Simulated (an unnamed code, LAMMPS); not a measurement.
## Liquid Zr at 2800 K (70 atoms): cheaper and dearer calculations compared

One fixed geometry of liquid Zr at 2800 K (70 atoms) is solved on a ladder of settings. A setting counts as converged where the r.m.s. difference of forces stays under 1 % of the r.m.s. force.

Main program and level: unnamed code; Kohn-Sham DFT, PBE, PAW (set soft_2), plane waves.

Report form: the programs' logs are mostly left out.

## (1) Starting point

The cell holds 70 atoms: 70 Zr. Cell: a = 12.118 Å, b = 12.118 Å, c = 12.118 Å, α = 90.0°, β = 90.0°, γ = 90.0°. 70 atoms (70 Zr) placed at random at 5.88 g/cm³, melted at 2800 K for 10 ps at fixed volume with the EAM Zr potential (Mendelev and Ackland, Philos. Mag. Lett. 87, 349 (2007)). Snapshot at the end of a hold of 10 ps at 2800 K and zero pressure.

Limits known from the start: The starting topology of bonds comes from the classical model, and needn't be the one that DFT or experiment would give.

## (2) How the cell was made

A classical potential makes the cell.

This step: classical MD, EAM Zr potential (Mendelev and Ackland, Philos. Mag. Lett. 87, 349 (2007)) (LAMMPS 22 Jul 2025 - Update 4).

in.lmp reads:

```
# melt-quench of Zr70
units metal
atom_style atomic
boundary p p p
region box block 0 12.1685 0 12.1685 0 12.1685
create_box 1 box
mass 1 91.2240   # Zr
create_atoms 1 random 70 806436 NULL overlap 2.13 maxtry 2000
pair_style eam/fs
pair_coeff * * Zr_mm.eam.fs Zr
neigh_modify delay 0 every 1 check yes
thermo_style custom step time temp pe press density
thermo_modify norm yes
timestep 0.002
thermo 100
min_style cg
minimize 1e-4 1e-4 200 2000
reset_timestep 0
velocity all create 2800 806437 mom yes dist gaussian
fix lim all nve/limit 0.05
fix lan all langevin 2800 2800 0.2 806438 zero yes
thermo 500
run 1000 post no
unfix lim
unfix lan
thermo 833
fix md all nvt temp 2800 2800 0.2
run 5000 post no
unfix md
compute msd all msd com yes
thermo 1250
fix md all npt temp 2800 2800 0.2 iso 0 0 2
run 5000 post no
print "== T2800: mean square displacement over the hold $(c_msd[4]:%.2f) A^2"
unfix md
uncompute msd
write_dump all custom T2800.dump id type xs ys zs modify sort id
```

Launch:

```console
$ lmp -in in.lmp -log none -nocite
```

## (3) Plane-wave single point

This run is the reference for what follows, at a cutoff of 420 eV.

input.yaml reads:

```yaml
crystal:
  lattice:
    - [12.11754, 0.0, 0.0]
    - [0.0, 12.11754, 0.0]
    - [0.0, 0.0, 12.11754]
  atoms:
    - { symbol: Zr, position: [0.05815, 0.89175, 0.12753] }
    - { symbol: Zr, position: [0.06549, 0.10484, 0.19154] }
    - { symbol: Zr, position: [0.27669, 0.44398, 0.4404] }
    - { symbol: Zr, position: [0.91348, 0.75644, 0.99085] }
    - { symbol: Zr, position: [0.18914, 0.72498, 0.21162] }
    - { symbol: Zr, position: [0.20188, 0.03462, 0.04207] }
    - { symbol: Zr, position: [0.15771, 0.10792, 0.56518] }
    - { symbol: Zr, position: [0.61015, 0.77643, 0.34453] }
[... 58 atom lines left out ...]
    - { symbol: Zr, position: [0.67298, 0.16675, 0.60272] }
    - { symbol: Zr, position: [0.9965, 0.92642, 0.34893] }
    - { symbol: Zr, position: [0.92145, 0.05248, 0.87511] }
    - { symbol: Zr, position: [0.04596, 0.71258, 0.71118] }
kpoints:
  mp_grid: { grid: [2, 2, 2] }
hamiltonian:
  xc: pbe
scf:
  occupations: { method: cold, width: 0.15 }
output:
  forces: true
  stress: true
  populations: true
  dos:
    method: { smearing: { sigma: 0.1 } }
    de: 0.1
    projected: { site_lists: { Zr: [Zr] } }
  eigenvalues: true
  write_density: true
  write_potential: true
  volumetric_format: npy
  elf: true
```

Launch:

```console
$ dft run input.yaml --threads 4 --pin off --max-ram 8192MiB --backend cpu --events-out ev --progress --plain --runs-dir out
```

It took 8.6 min on 4 threads of Arm Neoverse V2, shared host; peak memory 6.9 GiB; 34 min of CPU time.

The program notes that it cut back its work space to fit the memory limit.

Read from the output:

```yaml
free_energy: -292820.3109 eV
free_energy_per_atom: -4183.1473 eV/atom
scf_cycles: 11
pressure: 0.9739 GPa
r_m_s_force_component: 1.087 eV/Å
longest_force: 3.899 eV/Å
fermi_energy: 12.25 eV
levels_partly_filled_by_over_2_per_cent: 118
spilling_of_the_projection: 0.004598
```

The r.m.s. force component of 1.1 eV/Å and the pressure of 0.97 GPa set the scale for the differences below.

## (4) Dispersion D3(BJ)+ATM

Semilocal functionals miss long-range dispersion, so a term for it is added. Such a term doesn't depend on the density, so the levels stay.

This step: Kohn-Sham DFT, PBE+D3(BJ) with three-body term, PAW (set soft_2), plane waves (unnamed code).

input.yaml, the sections that differ from step 3:

```yaml
hamiltonian:
  xc: pbe
  dispersion: d3bjatm
output:
  forces: true
  stress: true
  populations: intrinsic
  dos:
    method: { smearing: { sigma: 0.1 } }
    de: 0.1
    projected: { site_lists: { Zr: [Zr] } }
  eigenvalues: true
# crystal, kpoints, scf: as in step 3
```

Elapsed: 7.8 min, on 4 threads; peak memory 6.9 GiB.

Forces differ from the reference by 8.1 meV/Å r.m.s., 0.74 % of their size; the pressure by -2.7 GPa.

## (5) Cutoff 250 eV

A lower cutoff means fewer plane waves; the question is what that does to the forces. It goes from 420 to 250 eV.

This step: Kohn-Sham DFT, PBE, PAW (set soft_2), plane waves (unnamed code).

input.yaml, the sections that differ from step 4:

```yaml
hamiltonian:
  xc: pbe
output:
  forces: true
  stress: true
  populations: intrinsic
  dos:
    method: { smearing: { sigma: 0.08 } }
    de: 0.1
    projected: { site_lists: { Zr: [Zr] } }
  eigenvalues: true
basis:
  ecutwfc: "250 eV"
# crystal, kpoints, scf: as in step 4
```

The job ended after 3.4 min (4 threads; peak memory 5.8 GiB).

The program notes that the cutoff lies under the one recommended for these potentials.

Forces differ from the reference by 38 meV/Å r.m.s., 3.5 % of their size, over a tolerance of 1 %; the energy by +162 meV/atom and the pressure by +0.22 GPa. The setting is coarser than the default on purpose.

## (6) Support functions low

The cell is solved in localised support functions. The level low gives here a grid of 48×48×48 points and a radius of 4.37 Å.

This step: Kohn-Sham DFT, PBE, PAW (set soft_2), localised support functions (low) (unnamed code).

input.yaml, the sections that differ from step 5:

```yaml
scf:
  occupations: { method: cold, width: 0.15 }
  eigensolver: { kind: { support_functions: { accuracy: low } } }
  max_iter: 150
output:
  forces: true
  stress: true
# crystal, kpoints, hamiltonian: as in step 5
# basis: removed
```

It took 2.6 min on 4 threads; peak memory 3 GiB; 10 min of CPU time.

The program notes that the band table was not solved further than the SCF left it and it switched symmetry off.

Keys that differ from the reference: support_functions.accuracy = "low" and scf.max_iter = 150.

Forces differ from the reference by 1.2 meV/Å r.m.s., 0.11 % of their size, well within a tolerance of 1 %; the energy by -0.86 meV/atom and the pressure by +0.024 GPa.

## (7) Γ point alone

Γ alone is the cheapest sampling; it is sound only if the cell is large enough.

This step: Kohn-Sham DFT, PBE, PAW (set soft_2), plane waves (unnamed code).

input.yaml, the sections that differ from step 6:

```yaml
kpoints:
  mp_grid: { grid: [1, 1, 1] }
scf:
  occupations: { method: cold, width: 0.15 }
output:
  forces: true
  stress: true
  populations: true
  dos:
    method: { smearing: { sigma: 0.08 } }
    de: 0.1
    projected: { site_lists: { Zr: [Zr] } }
  eigenvalues: true
# crystal, hamiltonian: as in step 6
```

Elapsed: 37 s, on 4 threads; peak memory 2.5 GiB.

Forces differ from the reference by 123 meV/Å r.m.s., 11 % of their size, far over a tolerance of 1 %; the energy by +0.28 meV/atom and the pressure by -0.036 GPa. The setting is coarser than the default on purpose.

## (8) What each setting buys

Each row is set against the plane-wave reference (Kohn-Sham DFT, PBE, PAW (set soft_2), plane waves; r.m.s. force component 1.09 eV/Å). Energies are set beside the reference only for runs with its functional, potentials and electron count. The program adds a Pulay correction for the finite basis to its stress, so pressure follows the cutoff otherwise than in a code without one. Times are for 4 threads of Arm Neoverse V2, shared host. The reference's time includes the DOS, ELF and grids, which some other runs skip.

| run | Δ force, r.m.s. (meV/Å) | share of r.m.s. force (%) | Δ energy (meV/atom) | Δ pressure (GPa) | cycles | time | host memory (GiB) |
| --- | --- | --- | --- | --- | --- | --- | --- |
| reference | - | - | - | - | 11 | 8.6 min | 6.9 |
| dispersion D3(BJ)+ATM | 8.07 | 0.743 | - | -2.70 | 11 | 7.8 min | 6.9 |
| cutoff 250 eV | 38.3 | 3.52 | 162 | 0.220 | 11 | 3.4 min | 5.8 |
| support functions low | 1.17 | 0.107 | -0.863 | 0.0243 | 10 | 2.6 min | 3.0 |
| Γ point alone | 123 | 11.4 | 0.275 | -0.0365 | 11 | 37 s | 2.5 |

## (9) The reference in detail

With the settings judged, the reference run is read for its physics.

Length of the force by element:

| element | coordination | atoms | mean length of the force (eV/Å) | spread | least | most |
| --- | --- | --- | --- | --- | --- | --- |
| Zr | all | 70 | 1.68 | 0.846 | 0.148 | 3.90 |

The mean of these charges, 0.055 e, is only the charge that the projection spills.

Löwdin charges by element (they lack the spilled electrons, 0.055 e an atom on average):

| element | coordination | atoms | mean charge (e) | spread | least | most |
| --- | --- | --- | --- | --- | --- | --- |
| Zr | all | 70 | 0.0552 | 0.0802 | -0.147 | 0.272 |

States in the cell by windows of 1 eV, zero at the Fermi level; the larger projections on atomic orbitals stand beside the total:

| from (eV) | to (eV) | total | Zr d | Zr s |
| --- | --- | --- | --- | --- |
| -18 | -6 | 0.0 | 0.0 | 0.0 |
| -6 | -5 | 0.1 | 0.0 | 0.1 |
| -5 | -4 | 5.3 | 0.1 | 5.2 |
| -4 | -3 | 14.0 | 1.8 | 11.9 |
| -3 | -2 | 63.8 | 44.9 | 17.6 |
| -2 | -1 | 97.4 | 84.2 | 10.7 |
| -1 | 0 | 100.1 | 89.5 | 7.1 |
| 0 | 1 | 94.0 | 83.4 | 6.0 |

Between -26 and -18 eV lie 65 more states.

The stored curve holds about 346 of the 840 electrons; the rest, give or take the few that broadening carries across the Fermi level, lie in deeper levels below its range.

The levels nearest the highest filled one (over half full), pooled over k-points and spins:

| level less the highest filled one (eV) | occupation |
| --- | --- |
| -0.0145 | 1.15 |
| -0.0115 | 1.12 |
| -0.0103 | 1.11 |
| -0.0028 | 1.03 |
| 0 | 1.01 |
| 0 | 1.01 |
| 0.0044 | 0.963 |
| 0.0065 | 0.943 |
| 0.0091 | 0.917 |
| 0.0092 | 0.916 |
| 0.0124 | 0.886 |
| 0.0144 | 0.867 |

Electrostatic potential energy in the bc plane at fractional x = 0.052, with atoms of Zr within 0.2 Å of it. With pseudopotentials it is smooth inside the atoms' cores, unlike the true potential.

Ten even steps from '0' (-55 eV) to '9' (16 eV), each cell a mean:
```
9999986301589986435799999999999999
9999998655789999888999999999999999
9999999888999999999999999999877789
9999888999999999999999999998631258
9998878899999999999999988888500037
9998878899999999999998642467732258
9999888999998888999998400047887789
9999999999998888999998510158999999
9999999999999889999999866689998889
9999999999988788999999999999998889
9999899999863247999999999999999889
9999999999730005899998889999999999
9999889999841026899998889999999999
9999888899987678999889999999998889
8999888889999999987788999999986567
8999988899999999987678999999975346
8999999998767899988788999999987667
9876678987311379999999999999998889
8620047886100168999999999999988889
8510027887422479999999999998742368
8753368999877899999999999998400037
9988889999999987556899999998510148
9999998777899973001589999999876689
9999987423689973000589999999999999
```
Columns run along b (12.1 Å; values clipped at the 3rd and 97th percentile), rows up along c (12.1 Å). Atoms in or near the plane, at fractional coordinates: Zr at (0.89, 0.13), Zr at (0.10, 0.19), Zr at (0.38, 0.50), Zr at (0.50, 0.03), Zr at (0.90, 0.81), Zr at (0.34, 0.23), Zr at (0.71, 0.71).

Valence density in the bc plane at fractional x = 0.052, with atoms of Zr within 0.2 Å of it. It is the smooth field of the valence electrons, not physical close to the nuclei.

Ten even steps from '0' (0.1 e/Å³) to '9' (3.9 e/Å³), each cell a mean:
```
0000002587300001453100000000000000
0000000243100000000000000000000000
0000000000000000000000000000011100
0000000000000000000000000000158731
0000010000000000000000000000399961
0000010000000000000000256521257630
0000000000000000000001498951011100
0000000000000000000000389731000000
0000000000000000000000022100000000
0000000000000100000000000000000000
0000000000025641000000000000000000
0000000000159993000000000000000000
0000000000148972000000000000000000
0000000000001210000000000000000000
0000000000000000001110000000001321
0000000000000000001210000000003542
0000000000121100000000000000001221
0012210001688510000000000000000000
0269951002899720000000000000001000
0389961001477410000000000000146520
0135520000011000000000000000499951
0000000000000001232000000000389841
0000000111000015998300000000012200
0000001465200016999300000000000000
```
Columns run along b (12.1 Å), rows up along c (12.1 Å). Atoms in or near the plane, at fractional coordinates: Zr at (0.89, 0.13), Zr at (0.10, 0.19), Zr at (0.38, 0.50), Zr at (0.50, 0.03), Zr at (0.90, 0.81), Zr at (0.34, 0.23), Zr at (0.71, 0.71).

Löwdin charges run from -0.15 to +0.27 e, about a mean that is the spilled charge alone. Among metals such projection charges depend strongly on the orbitals used and are no measure of ionicity. Within 0.4 eV of the Fermi level the largest share is Zr d (92 % of the projected weight).

## (10) Local order

Bonds and neighbours are counted at the geometry of the runs.

Density 5.96 g/cm³, 25.42 Å³ an atom.

Pair distribution function in bins of 0.1 Å:

| r (Å) | total |
| --- | --- |
| 2.35 | 0.00 |
| 2.45 | 0.29 |
| 2.55 | 0.80 |
| 2.65 | 1.40 |
| 2.75 | 1.53 |
| 2.85 | 1.78 |
| 2.95 | 2.26 |
| 3.05 | 2.23 |
| 3.15 | 1.46 |
| 3.25 | 1.53 |
| 3.35 | 1.59 |
| 3.45 | 1.32 |
| 3.55 | 1.24 |
| 3.65 | 0.87 |
| 3.75 | 1.03 |
| 3.85 | 1.09 |
| 3.95 | 0.89 |
| 4.05 | 0.74 |
| 4.15 | 0.71 |
| 4.25 | 0.83 |
| 4.35 | 0.73 |
| 4.45 | 0.67 |
| 4.55 | 0.67 |
| 4.65 | 0.83 |
| 4.75 | 0.87 |
| 4.85 | 0.76 |
| 4.95 | 0.78 |
| 5.05 | 0.89 |
| 5.15 | 1.07 |
| 5.25 | 1.01 |
| 5.35 | 1.07 |
| 5.45 | 1.28 |
| 5.55 | 1.03 |
| 5.65 | 1.01 |
| 5.75 | 0.89 |
| 5.85 | 1.22 |
| 5.95 | 1.16 |
| 6.05 | 1.23 |

The first peak of g(r) lies near 3.0 Å.

A closer look about Zr43, picked at random: 14 atoms, nearest first, numbered in the order of the input, with positions taken from that point.

| atom | x | y | z | distance (Å) | Löwdin charge (e) | Fx | Fy | Fz (eV/Å) |
| --- | --- | --- | --- | --- | --- | --- | --- | --- |
| Zr43 | 0.00 | 0.00 | 0.00 | 0.00 | 0.21 | -0.93 | -0.46 | -0.27 |
| Zr23 | 1.59 | 2.34 | 0.27 | 2.85 | 0.05 | 0.42 | 1.22 | 0.88 |
| Zr60 | -2.43 | -0.56 | 1.77 | 3.05 | -0.15 | 3.24 | 0.13 | 0.17 |
| Zr14 | -0.85 | -2.98 | 0.35 | 3.11 | 0.19 | 0.87 | -1.99 | 1.26 |
| Zr65 | 2.44 | 0.60 | -1.85 | 3.12 | 0.11 | -0.24 | 0.45 | -0.28 |
| Zr29 | 2.20 | -2.14 | -0.78 | 3.17 | 0.12 | -0.28 | 0.16 | 1.27 |
| Zr9 | -1.29 | 2.97 | -0.45 | 3.27 | -0.05 | -0.15 | -0.36 | 0.84 |
| Zr35 | 2.80 | -0.37 | 1.75 | 3.33 | 0.00 | 1.05 | -0.14 | -1.84 |
| Zr64 | 0.75 | -1.84 | 2.67 | 3.33 | 0.13 | -0.66 | -1.22 | 0.86 |
| Zr3 | -0.87 | 2.41 | 2.61 | 3.66 | 0.20 | 0.21 | 0.99 | -0.96 |
| Zr52 | -3.60 | 1.19 | 0.01 | 3.79 | 0.06 | -0.81 | 0.72 | -0.84 |
| Zr20 | -1.19 | 0.73 | -3.55 | 3.81 | 0.27 | 0.71 | 0.83 | 0.44 |
| Zr6 | -1.78 | -2.55 | -2.22 | 3.82 | 0.02 | 0.93 | 1.05 | -3.64 |
| Zr2 | -3.43 | -1.70 | -0.40 | 3.85 | -0.05 | -1.81 | 1.16 | 0.01 |

## (11) Results

```
free energy per atom        : -4183.1473 eV/atom
pressure                    : 0.9739 GPa
r.m.s. force component      : 1.087 eV/Å
wall time of the 5 DFT runs : 23 min
```

No finished run tests a higher cutoff or a denser k-mesh on its own, so convergence there is open, and in a cell without a clear gap sampling can be the largest error. Of the numerical variants, support functions low (0.11 %) stays within 1 % of the reference; cutoff 250 eV (3.5 %) and Γ point alone (11 %) lie over 1 %. The change to dispersion D3(BJ)+ATM moves the forces by 8.1 meV/Å r.m.s. (0.74 %). Differences between support functions and plane waves include what basis error the plane-wave run still has.

118 levels are partly filled, by over 2 % (on the run's k-points), as in a metal.

**Limits.** The force components of 1.1 eV/Å r.m.s. hold both thermal displacement and the mismatch between the potential that made the cell and DFT. The pressure of a single frame lacks the kinetic term.

[Logs are printed without paths, hosts, clocks, repeated set-up lines and the standing remarks that a program may print on its own settings, such as how far it seeks lower states.]

[Hosts, paths, dates, database ids (printed as entryN), source tags and the programs' standing remarks are cut or masked in the printed files.]
